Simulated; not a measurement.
## Tc(0001) + 1 layer Al(111) / 5.0 Å vacuum / Tc(0001): current against voltage

Aim: the current through Tc(0001) + 1 layer Al(111) / 5.0 Å vacuum / Tc(0001) against voltage, with the density solved under bias.

Method: plane-wave DFT, PBE, PAW files; density and current solved under bias between two reservoirs (Landauer), atoms on ideal sites; PAW set dft+soft_1.

### 1. Starting point

The cell holds 25 atoms: 24 Tc and 1 Al. Cell: a = 2.740 Å, b = 2.740 Å, c = 69.753 Å, α = 90.0°, β = 90.0°, γ = 120.0°. It derives from Tc and Al. Regions: left lead, 13 atoms (12 Tc and 1 Al); right lead, 12 atoms (12 Tc). Vacuum lies along c.

### 2. The bias sweep

The density is solved on a 8×8 mesh with one point along the slab's normal, since vacuum closes the cell; the transmission takes a finer 24×24 mesh, because tunnelling weighs small parts of the zone. The current is taken at 300 K, and the energy step of 0.036 eV resolves that Fermi function; the density is filled with the wider smearing of 0.1 eV, which the coarser mesh needs. The outer part of each lead acts as a reservoir. Both signs of the bias are run because the two electrodes differ.

The input, input.yaml:

```yaml
crystal:
  lattice:
    - [2.74, 0.0, 0.0]
    - [-1.37, 2.3729096064, 0.0]
    - [0.0, 0.0, 69.7527346698]
  atoms:
    - { symbol: Tc, position: [0.3333333333, 0.6666666667, 0.1003544884] }
    - { symbol: Tc, position: [0.6666666667, 0.3333333333, 0.1318801341] }
    - { symbol: Tc, position: [0.3333333333, 0.6666666667, 0.1634057798] }
    - { symbol: Tc, position: [0.6666666667, 0.3333333333, 0.1949314255] }
    - { symbol: Tc, position: [0.3333333333, 0.6666666667, 0.2264570712] }
    - { symbol: Tc, position: [0.6666666667, 0.3333333333, 0.2579827169] }
    - { symbol: Tc, position: [0.3333333333, 0.6666666667, 0.2895083626] }
    - { symbol: Tc, position: [0.6666666667, 0.3333333333, 0.3210340083] }
    - { symbol: Tc, position: [0.3333333333, 0.6666666667, 0.352559654] }
    - { symbol: Tc, position: [0.6666666667, 0.3333333333, 0.3840852997] }
    - { symbol: Tc, position: [0.3333333333, 0.6666666667, 0.4156109454] }
    - { symbol: Tc, position: [0.6666666667, 0.3333333333, 0.4471365911] }
    - { symbol: Al, position: [0.0, 0.0, 0.4811816315] }
    - { symbol: Tc, position: [0.3333333333, 0.6666666667, 0.5528634089] }
    - { symbol: Tc, position: [0.6666666667, 0.3333333333, 0.5843890546] }
    - { symbol: Tc, position: [0.3333333333, 0.6666666667, 0.6159147003] }
    - { symbol: Tc, position: [0.6666666667, 0.3333333333, 0.647440346] }
    - { symbol: Tc, position: [0.3333333333, 0.6666666667, 0.6789659917] }
    - { symbol: Tc, position: [0.6666666667, 0.3333333333, 0.7104916374] }
    - { symbol: Tc, position: [0.3333333333, 0.6666666667, 0.7420172831] }
    - { symbol: Tc, position: [0.6666666667, 0.3333333333, 0.7735429288] }
    - { symbol: Tc, position: [0.3333333333, 0.6666666667, 0.8050685745] }
    - { symbol: Tc, position: [0.6666666667, 0.3333333333, 0.8365942202] }
    - { symbol: Tc, position: [0.3333333333, 0.6666666667, 0.8681198659] }
    - { symbol: Tc, position: [0.6666666667, 0.3333333333, 0.8996455116] }
kpoints:
  mp_grid: { grid: [8, 8, 1] }
hamiltonian:
  xc: pbe
  pseudopotentials: { kind: paw, paw: { Al: "soft_1/Al.paw" } }
scf:
  occupations: { method: fermi_dirac, width: 0.1 }
  max_iter: 80
output:
  current_voltage:
    leads: [[5, 7], [18, 20]]
    bias: [0.5, -0.5, 1.0, -1.0]
    kmesh: [24, 24]
    de: 0.036
    electrode_ends: [12, 13]
  write_potential: true
  write_density: true
  volumetric_format: npy
  elf: true
```

Command:

```sh
dft run input.yaml --threads 4 --pin off --max-ram 15360MiB --backend cpu --events-out ev --progress --plain --runs-dir out
```

Numbers of over 12 decimals in the logs are rounded to 6 here.

What it wrote:

```text
Engine: dft, aarch64-unknown-linux-gnu
Pseudopotentials: kind: paw
Pseudopotential: Tc, paw, valence charge 15, recommended cutoff 500 eV (normal), Tc.paw
Pseudopotential: Al, paw, valence charge 3, recommended cutoff 420 eV (normal), soft_1/Al.paw
Functional definition: PBE
  parameter kappa = 0.804
  parameter beta = 0.066725
  exchange = pbe_x(kappa = kappa, mu = beta*pi^2/3)
  correlation = pbe_c(beta = beta)
Crystal: 25 atoms, lattice volume = 453.516 Å³
Basis set: ecut = 500 eV, 11187 PW (Γ)
Bands: 218, of which v1, the nominal top of the filled ones, is band 182 counted from 1 (181 counted from 0)
Symmetry: 6 space group operations
Space group: P3m1 (ITA 156), of the structure as read, at distance tolerance 7.7e-5 Å
k-points: 10 of 64 (time reversal used)
Non-local potential: Tc, projectors of the file, l = 0: 3, l = 1: 3, l = 2: 2, l = 3: 2
Non-local potential: Al, projectors of the file, l = 0: 2, l = 1: 2, l = 2: 1
PAW form: soft (Blöchl's): semilocal exchange-correlation on the pseudo side does not see the compensation charge
PAW one-centre angular grid: Tc, 590 points (default); XC on 64 Gauss nodes
PAW one-centre angular grid: Al, 110 points (default); XC on 64 Gauss nodes
Initial wavefunctions: pseudopotential atomic-orbital guess
Functional: x = pbe(κ = 0.804, μ = 0.219515), c = pbe(β = 0.066725)
SCF iter   1: F=—  HF=-130097.239041 eV  |F-HF|=—  |Δ(HF+E_count)|=         —  Δρ=5.59e-2  dr2=3.93e2  ethr=3.10e-3  ⟨swp⟩=7.4  Hψ=8650  notcnv=0  defer=1
preconditioner: auto → LDOS  [metal: Δε(μ)=0.031 eV  Ē_g=4.641 eV  σ=0.100 eV  W_gap=0.08  n_scr=58 (ndim 8)  ℏωp=22.8 eV  f_vac=0.175  D(μ)=20.14/eV (n_scr^D=200)  β→1.0]
SCF iter   2: F=—  HF=-130089.522063 eV  |F-HF|=—  |Δ(HF+E_count)|=    7.72e0  Δρ=3.17e-2  dr2=7.13e1  ethr=3.10e-3  ⟨swp⟩=3.5  Hψ=5057  notcnv=0  defer=32
SCF iter   3: F=—  HF=-130087.843443 eV  |F-HF|=—  |Δ(HF+E_count)|=    1.68e0  Δρ=8.08e-3  dr2=6.16e0  ethr=3.10e-3  ⟨swp⟩=3.2  Hψ=3613  notcnv=0  defer=10
SCF iter   4: F=—  HF=-130087.749900 eV  |F-HF|=—  |Δ(HF+E_count)|=   9.35e-2  Δρ=2.33e-3  dr2=2.61e-1  ethr=1.70e-3  ⟨swp⟩=2.2  Hψ=2695  notcnv=0  defer=10
SCF iter   5: F=—  HF=-130087.725263 eV  |F-HF|=—  |Δ(HF+E_count)|=   2.46e-2  Δρ=7.54e-4  dr2=3.33e-2  ethr=7.20e-5  ⟨swp⟩=2.1  Hψ=3213  notcnv=0  defer=10
SCF iter   6: F=—  HF=-130087.724786 eV  |F-HF|=—  |Δ(HF+E_count)|=   4.77e-4  Δρ=1.82e-4  dr2=1.68e-3  ethr=9.19e-6  ⟨swp⟩=2.0  Hψ=2721  notcnv=0  defer=10
SCF iter   7: F=—  HF=-130087.724829 eV  |F-HF|=—  |Δ(HF+E_count)|=   4.26e-5  Δρ=5.76e-5  dr2=5.38e-5  ethr=4.61e-7  ⟨swp⟩=2.0  Hψ=3205  notcnv=0  defer=10
SCF iter   8: F=—  HF=-130087.726691 eV  |F-HF|=—  |Δ(HF+E_count)|=   1.86e-3  Δρ=1.75e-5  dr2=9.11e-6  ethr=1.48e-8  ⟨swp⟩=2.8  Hψ=4111  notcnv=0  defer=10
SCF iter   9: F=—  HF=-130087.726691 eV  |F-HF|=—  |Δ(HF+E_count)|=   4.99e-8  Δρ=6.54e-6  dr2=1.49e-6  ethr=2.51e-9  ⟨swp⟩=1.9  Hψ=2582  notcnv=0  defer=10
SCF iter  10: F=-130087.726691 eV  HF=-130087.726691 eV  |F-HF|=4.15e-8  |Δ(HF+E_count)|=   1.33e-8  Δρ=2.18e-6  dr2=5.42e-8  ethr=2.75e-11  ⟨swp⟩=7.0  Hψ=8884  notcnv=0
SCF 1 converged in 10 iterations: F = -130087.726691 eV  dr2 = 5.42e-8
  greatest PAW one-centre occupation: 0.990 electrons in one spin orbital (limit 2), on the Tc atom at site 16 (counted from 0), in its partial waves of l = 0
bias +0 V, iteration  1: dr2 2.69e-1 eV, mean Fermi level 16.3404 eV
bias +0 V, iteration  2: dr2 3.59e-3 eV, mean Fermi level 16.3420 eV
bias +0 V, iteration  3: dr2 1.76e-4 eV, mean Fermi level 16.3423 eV
bias +0 V, iteration  4: dr2 1.05e-5 eV, mean Fermi level 16.3422 eV
bias +0 V, iteration  5: dr2 5.33e-7 eV, mean Fermi level 16.3423 eV
bias +0 V, iteration  6: dr2 2.78e-8 eV, mean Fermi level 16.3423 eV
bias +0.5 V, iteration  1: dr2 1.02e3 eV, mean Fermi level 16.3418 eV
bias +0.5 V, iteration  2: dr2 2.21e1 eV, mean Fermi level 16.3287 eV
bias +0.5 V, iteration  3: dr2 9.55e-1 eV, mean Fermi level 16.3327 eV
bias +0.5 V, iteration  4: dr2 1.55e-2 eV, mean Fermi level 16.3336 eV
bias +0.5 V, iteration  5: dr2 9.38e-4 eV, mean Fermi level 16.3337 eV
bias +0.5 V, iteration  6: dr2 1.35e-4 eV, mean Fermi level 16.3337 eV
bias +0.5 V, iteration  7: dr2 3.73e-5 eV, mean Fermi level 16.3336 eV
bias +0.5 V, iteration  8: dr2 2.95e-6 eV, mean Fermi level 16.3336 eV
bias +0.5 V, iteration  9: dr2 4.02e-7 eV, mean Fermi level 16.3336 eV
bias +0.5 V, iteration 10: dr2 1.93e-8 eV, mean Fermi level 16.3336 eV
bias -0.5 V, iteration  1: dr2 9.97e-1 eV, mean Fermi level 16.3519 eV
bias -0.5 V, iteration  2: dr2 7.05e-3 eV, mean Fermi level 16.3519 eV
bias -0.5 V, iteration  3: dr2 2.18e-3 eV, mean Fermi level 16.3522 eV
bias -0.5 V, iteration  4: dr2 4.93e-5 eV, mean Fermi level 16.3521 eV
bias -0.5 V, iteration  5: dr2 3.19e-6 eV, mean Fermi level 16.3521 eV
bias -0.5 V, iteration  6: dr2 3.59e-6 eV, mean Fermi level 16.3521 eV
bias -0.5 V, iteration  7: dr2 7.41e-8 eV, mean Fermi level 16.3521 eV
bias +1 V, iteration  1: dr2 4.40e0 eV, mean Fermi level 16.3300 eV
bias +1 V, iteration  2: dr2 2.73e-1 eV, mean Fermi level 16.3366 eV
bias +1 V, iteration  3: dr2 5.74e-2 eV, mean Fermi level 16.3362 eV
bias +1 V, iteration  4: dr2 3.95e-3 eV, mean Fermi level 16.3371 eV
bias +1 V, iteration  5: dr2 1.66e-3 eV, mean Fermi level 16.3367 eV
bias +1 V, iteration  6: dr2 2.21e-4 eV, mean Fermi level 16.3368 eV
bias +1 V, iteration  7: dr2 6.69e-6 eV, mean Fermi level 16.3368 eV
bias +1 V, iteration  8: dr2 7.98e-7 eV, mean Fermi level 16.3368 eV
bias +1 V, iteration  9: dr2 5.68e-8 eV, mean Fermi level 16.3368 eV
bias -1 V, iteration  1: dr2 5.90e0 eV, mean Fermi level 16.3595 eV
bias -1 V, iteration  2: dr2 3.31e-2 eV, mean Fermi level 16.3607 eV
bias -1 V, iteration  3: dr2 4.57e-2 eV, mean Fermi level 16.3621 eV
bias -1 V, iteration  4: dr2 3.79e-3 eV, mean Fermi level 16.3624 eV
bias -1 V, iteration  5: dr2 8.84e-5 eV, mean Fermi level 16.3626 eV
bias -1 V, iteration  6: dr2 9.27e-6 eV, mean Fermi level 16.3627 eV
bias -1 V, iteration  7: dr2 1.75e-7 eV, mean Fermi level 16.3627 eV
bias -1 V, iteration  8: dr2 4.72e-8 eV, mean Fermi level 16.3627 eV
transmission: 298 of 2867 steps passed
transmission: 580 of 2867 steps passed
[...]
transmission: 2867 of 2867 steps passed
WARN: The output density's exchange-correlation potential varies sharply where the density is thin. Do not read a vacuum level from v_tot or v_xc, or from such a field of the output density. On a cell that repeats whose density bears no net charge and no dipole along the vacuum's axis use v_es (v_loc + v_h of the components); under efield.dipole_correction with no amplitude use v_es + v_field, which holds any externa [...]
SCF converged after 10 iterations
Free energy (F): -130087.726691 eV
Harris-Foulkes:  -130087.726691 eV  (|F-HF|=4.15e-8)
Internal energy: -130086.906493 eV  (E = F + TS)
E sigma→0 (E₀):  -130087.316592 eV
Entropy (-TS):   -0.820197 eV (-32.808 meV/atom)
Fermi energy:    16.335111 eV
--- Per-component energies (eV) ---
  E_band       = -3301.032880
  E_kinetic    = 14987.017233
  E_local      = -494656.832365  (includes V_loc(G=0)·N_el)
  E_nonlocal   = 6875.835848
  E_hartree    = 239743.908009
  E_xc         = -5782.385060
  E_vxc        = -7103.802439  (∫ρ·V_xc dr)
  E_paw        = -79147.797751  (= ΣΔE_a)
  E_vpaw       = -2891.095429  (= ΣTr[D̂ρ^β])
  E_aug_tail   = -0.000713  (compensation charges beyond the density's cutoff)
  E_ewald      = 187893.348306
  E_smearing   = -0.820197  (= −TS)
  E_closure    = 0.000000  (closes the sum)
  Σ components = -130087.726691   (vs F -130087.726691, Δ=0.00e0)
--- Band table (eV; the first three rows and the last of 10) ---
  k-point 0: bands = [... 178 lower, 15.3326, 15.3347, 15.3347, 15.3683, 15.4401, 15.4401, 15.4419, 15.4419, ... 32 higher]
  k-point 1: bands = [... 178 lower, 15.4609, 15.4846, 15.5100, 15.5229, 15.6090, 15.6097, 15.6197, 15.7001, ... 32 higher]
  k-point 2: bands = [... 178 lower, 15.8004, 15.8899, 15.8942, 16.1174, 16.1283, 16.1327, 16.3664, 16.3703, ... 32 higher]
  k-point 9: bands = [... 178 lower, 16.2083, 16.2944, 16.3036, 16.4681, 16.4696, 16.5392, 16.7675, 16.7943, ... 32 higher]
--- Current–voltage curve ---
  leads      : [5, 7] from 7.00 to 31.19 and [18, 20] from 38.56 to 62.75 Å, reservoirs outside 22.39 and 47.36
  electrodes : end at 33.56 and 38.56 Å
  density    : 370 bands, filled at a thermal energy of 1.000e-1 eV; current at 300 K
  bias (V)   current (A)   every other point   every other energy   edges, levels   drop (V)   electrons moved   misfit (meV)   iterations
        +0      0.0000e0            0.0000e0             0.0000e0        0.0000e0     +0.000            0.00e0           52.4   6
      +0.5     1.2917e-6           1.2675e-6            1.3020e-6       1.4419e-6     +0.478           4.98e-3           41.8   10
      -0.5    -1.3818e-6          -1.0940e-6           -1.3831e-6       2.8600e-8     -0.483          -7.55e-3           59.3   7
        +1     3.6604e-6           3.8457e-6            3.6604e-6       9.3571e-8     +0.939           1.08e-2           80.1   9
        -1    -3.8957e-6          -3.7238e-6           -3.8962e-6       1.4218e-8     -0.951          -1.41e-2           64.8   8
  At 0 V the conductance is 2.2559e-6 S, 3.4696e13 S/m².
```

The job ended after 33 min (4 threads of Arm Neoverse V1, shared host; peak memory 5.4 GiB).

Numbers from this step:

```yaml
free_energy: -130087.7267 eV
energy_at_zero_smearing: -130087.3166 eV
fermi_energy: 16.34 eV
conductance_at_0_v: 3.47e13 S/m²
conductance_at_0_v_per_cell: 0.02912 G₀
current_at_0p5_v: 1.29e-6 A
voltage_drop_at_0p5_v: 0.4784 V
current_at_minus_0p5_v: -1.38e-6 A
voltage_drop_at_minus_0p5_v: -0.4832 V
current_at_1_v: 3.66e-6 A
voltage_drop_at_1_v: 0.9385 V
current_at_minus_1_v: -3.90e-6 A
voltage_drop_at_minus_1_v: -0.9512 V
cell_area: 6.502 Å²
i_v_at_the_lowest_positive_bias_per_cell: 0.03334 G₀
```

Cell area 6.502 Å². Current through one cell, I against bias:

```csv
bias (V),"current through one cell, I (μA)"
-1.000,-3.90
-0.500,-1.38
0.000,0
0.500,1.29
1.000,3.66
```

Curves for up to five of the biases; the window between the two Fermi levels is ±V/2. Table of transmission per spin, zone mean by energy, zero at the mean Fermi level; read off at these points:

```
energy (eV)     0 V   0.5 V  -0.5 V     1 V    -1 V
     -0.792       -       -       -  0.0374  0.0410
     -0.684       -       -       -  0.0393  0.0141
     -0.576       -       -       -  0.0269  0.0319
     -0.468       -  0.0447  0.0158  0.0280  0.0170
     -0.324       -  0.0446  0.0496   0.107  0.0293
     -0.216  0.0223  0.0727  0.0311  0.0464  0.0494
     -0.144  0.0354  0.0384  0.0340  0.0438  0.0777
     -0.108  0.0310  0.0423  0.0373  0.0510  0.0905
      0.000  0.0350  0.0182  0.0376  0.0422  0.0574
      0.072  0.0366  0.0289  0.0302  0.0368  0.0755
      0.108  0.0338  0.0325  0.0375  0.0388  0.0742
      0.144  0.0375  0.0659  0.0416  0.0326  0.0687
      0.216  0.0319  0.0237  0.0423  0.0195  0.0504
      0.252  0.0428  0.0232  0.0521  0.0211  0.0440
      0.324       -  0.0292  0.0467  0.0325  0.0312
      0.468       -  0.0576  0.0471  0.0492  0.0571
      0.576       -       -       -  0.0376  0.0355
      0.684       -       -       -  0.0648  0.0294
      0.792       -       -       -  0.0289  0.0485
```

Table of open channels of the leads at 0 V, zone mean by energy, zero at the Fermi level:

```csv
energy (eV),channels left,channels right
-0.288,1.53,1.58
-0.252,1.53,1.52
-0.216,1.50,1.51
-0.180,1.51,1.47
-0.144,1.50,1.52
-0.108,1.50,1.52
-0.072,1.46,1.46
-0.036,1.45,1.47
0.000,1.42,1.42
0.036,1.44,1.46
0.072,1.46,1.45
0.108,1.42,1.50
0.144,1.53,1.53
0.180,1.49,1.47
0.216,1.39,1.39
0.252,1.45,1.47
0.288,1.45,1.46
```

The Hartree potential energy less that at 0 V, planar mean by z:

```csv
z (Å),0.5 V (eV),-0.5 V (eV),1 V (eV),-1 V (eV)
0.0,-0.00755,0.0104,-0.00977,0.0190
2.5,0.114,-0.113,0.236,-0.227
5.0,0.226,-0.226,0.463,-0.450
7.5,0.241,-0.240,0.494,-0.479
10.0,0.241,-0.240,0.495,-0.479
12.5,0.241,-0.240,0.494,-0.479
15.0,0.240,-0.239,0.490,-0.476
17.5,0.239,-0.237,0.487,-0.472
20.0,0.237,-0.235,0.479,-0.465
22.5,0.235,-0.234,0.473,-0.461
25.0,0.227,-0.232,0.454,-0.462
27.5,0.220,-0.231,0.434,-0.458
30.0,0.201,-0.231,0.385,-0.456
32.5,0.170,-0.238,0.314,-0.453
35.0,0.141,-0.196,0.190,-0.358
37.5,-0.181,0.219,-0.423,0.424
40.0,-0.214,0.238,-0.443,0.462
42.5,-0.227,0.245,-0.455,0.483
45.0,-0.237,0.248,-0.457,0.479
47.5,-0.249,0.254,-0.477,0.498
50.0,-0.251,0.254,-0.484,0.500
52.5,-0.256,0.257,-0.496,0.510
55.0,-0.258,0.259,-0.503,0.517
57.5,-0.259,0.260,-0.506,0.521
60.0,-0.259,0.260,-0.505,0.521
62.5,-0.259,0.260,-0.505,0.520
65.0,-0.233,0.237,-0.461,0.474
67.5,-0.118,0.121,-0.231,0.241
```

Electrostatic potential energy in the ca plane at fractional y = 0.333, with atoms of Tc within 0.2 Å of it. With pseudopotentials it is smooth inside the atoms' cores, unlike the true potential.

Ten even steps from '0' (-91 eV) to '9' (21 eV), each cell a mean:
```
98999854689998999853689999999999999999989998
99998600279999998500279999999999999999999985
99998500169999998400169999999999999999999984
99999610279999998610279999999999999999999986
88899865789988999865789998999999999999888998
77899988999877899988999988899999999998778999
76799999999876899999999988889999999998768999
87899988899987899988899988899999999999878999
```
Columns run along c (16.0 Å, from fractional 0.35 to 0.58 of the cell; values clipped at the 3rd and 97th percentile), rows up along a (2.7 Å). Atoms in or near the plane, at fractional coordinates: Tc at (0.38, 0.67), Tc at (0.45, 0.67).

Valence density in the ca plane at fractional y = 0.333, with atoms of Tc within 0.2 Å of it. It is the smooth field of the valence electrons, not physical close to the nuclei.

Values in e/Å³, 5 rows by 16 columns, each cell a mean:
```
0.4 0.5 3.9 1.3 0.4 0.4 2.5 2.7 0.3 0.2 0.1 0.0 0.0 0.2 0.4 0.8
0.3 0.7 6.4 2.4 0.3 0.4 4.5 4.7 0.3 0.2 0.1 0.0 0.0 0.2 0.3 1.4
0.5 0.5 3.7 1.2 0.5 0.4 2.4 2.6 0.2 0.2 0.1 0.0 0.0 0.2 0.5 0.8
1.2 0.4 0.6 0.4 1.0 0.7 0.5 0.5 0.2 0.2 0.1 0.0 0.0 0.4 1.2 0.4
1.2 0.4 0.5 0.4 1.0 0.6 0.4 0.4 0.2 0.2 0.1 0.0 0.0 0.4 1.1 0.4
```
Columns run along c (16.0 Å, from fractional 0.35 to 0.58 of the cell), rows up along a (2.7 Å). Atoms in or near the plane, at fractional coordinates: Tc at (0.38, 0.67), Tc at (0.45, 0.67).

ELF in the ca plane at fractional y = 0.333, with atoms of Tc within 0.2 Å of it. It is the smooth field of the valence electrons, not physical close to the nuclei.

Ten even steps from '0' (0.03) to '9' (0.74), each cell a mean:
```
33333489733333343489733578998520002333333334
43443797963443443797963579998520002455433437
44443884963544443874973579997520002466544438
33443798953433343798953579998520002444433437
33333367533333333367533578998520001233333333
46433333333356423333335666898620001123554343
56423433343256423433345655788620001123664244
45333333333245333334334666898620001223453333
```
Columns run along c (16.0 Å, from fractional 0.35 to 0.58 of the cell), rows up along a (2.7 Å). Atoms in or near the plane, at fractional coordinates: Tc at (0.38, 0.67), Tc at (0.45, 0.67).

The biased cycles converged, and the potential of a lead differs from one period to the next by at most 80 meV, more than the few hundredths of an eV wanted.

By hand: at 1 V the transmission averages 0.0481 per spin between −V/2 and V/2, so I ≈ G0 T V = 7.748×10⁻⁵ S × 0.0481 × 1 V = 3.7e-6 A, against 3.7e-6 A from the program's sum.

### 3. Slope of the curve

This step: plane-wave DFT, PBE, PAW files; density and current solved under bias between two reservoirs (Landauer), differences of the sweep; PAW set dft+soft_1.

The dI/dV by differences by bias:

```
bias (V)  dI/dV by differences (G0 a cell)
  -0.750                            0.0649
  -0.250                            0.0357
   0.250                            0.0333
   0.750                            0.0611
```

Rectification, by row:

| \|V\| (V) | I(+V) / \|I(-V)\| |
| --- | --- |
| 0.5 | 0.9348 |
| 1 | 0.9396 |

### 4. Outcome

```
conductance at 0 V        : 3.5e13 S/m²
current density at -1 V   : -5.99e13 A/m²
current density at -0.5 V : -2.13e13 A/m²
current density at 0.5 V  : 1.99e13 A/m²
current density at 1 V    : 5.63e13 A/m²
voltage drop at 1 V       : 0.939 V
```

The junction passes 5.6e13 A/m² at 1 V and has a conductance of 3.5e13 S/m² at 0 V. With 0.029 G0 per surface cell the junction is in the tunnelling regime. 93.9 % of the bias falls between the cuts in the two leads at 1 V, the rest at the reservoirs. From 0.5 to 1 V in size, I/V changes by a factor of 1.4 on the positive branch (superlinear) and 1.4 on the negative one (superlinear). At ±1 V the two directions differ by 6.4 % (3.3 % on the half mesh), too little to show a rectification. The leads' potential fails to repeat by up to 80 meV, more than the few hundredths of an eV wanted. The program's estimate of what unresolved edges and levels may hide is 1.1 times the current at worst; it passes a fifth at 0.5 V, so those currents, and ratios taken from them, are uncertain by as much. On every other k-point the current differs by up to 21 % (at -0.5 V), so the mesh isn't converged. Al(111) is compressed by 4.3 % in plane to fit Tc(0001).

[Logs are printed without paths, hosts, clocks, repeated set-up lines and the standing remarks that a program may print on its own settings, such as how far it seeks lower states.]

[Hosts, paths, dates, database ids (printed as entryN), source tags and the programs' standing remarks are cut or masked in the printed files.]
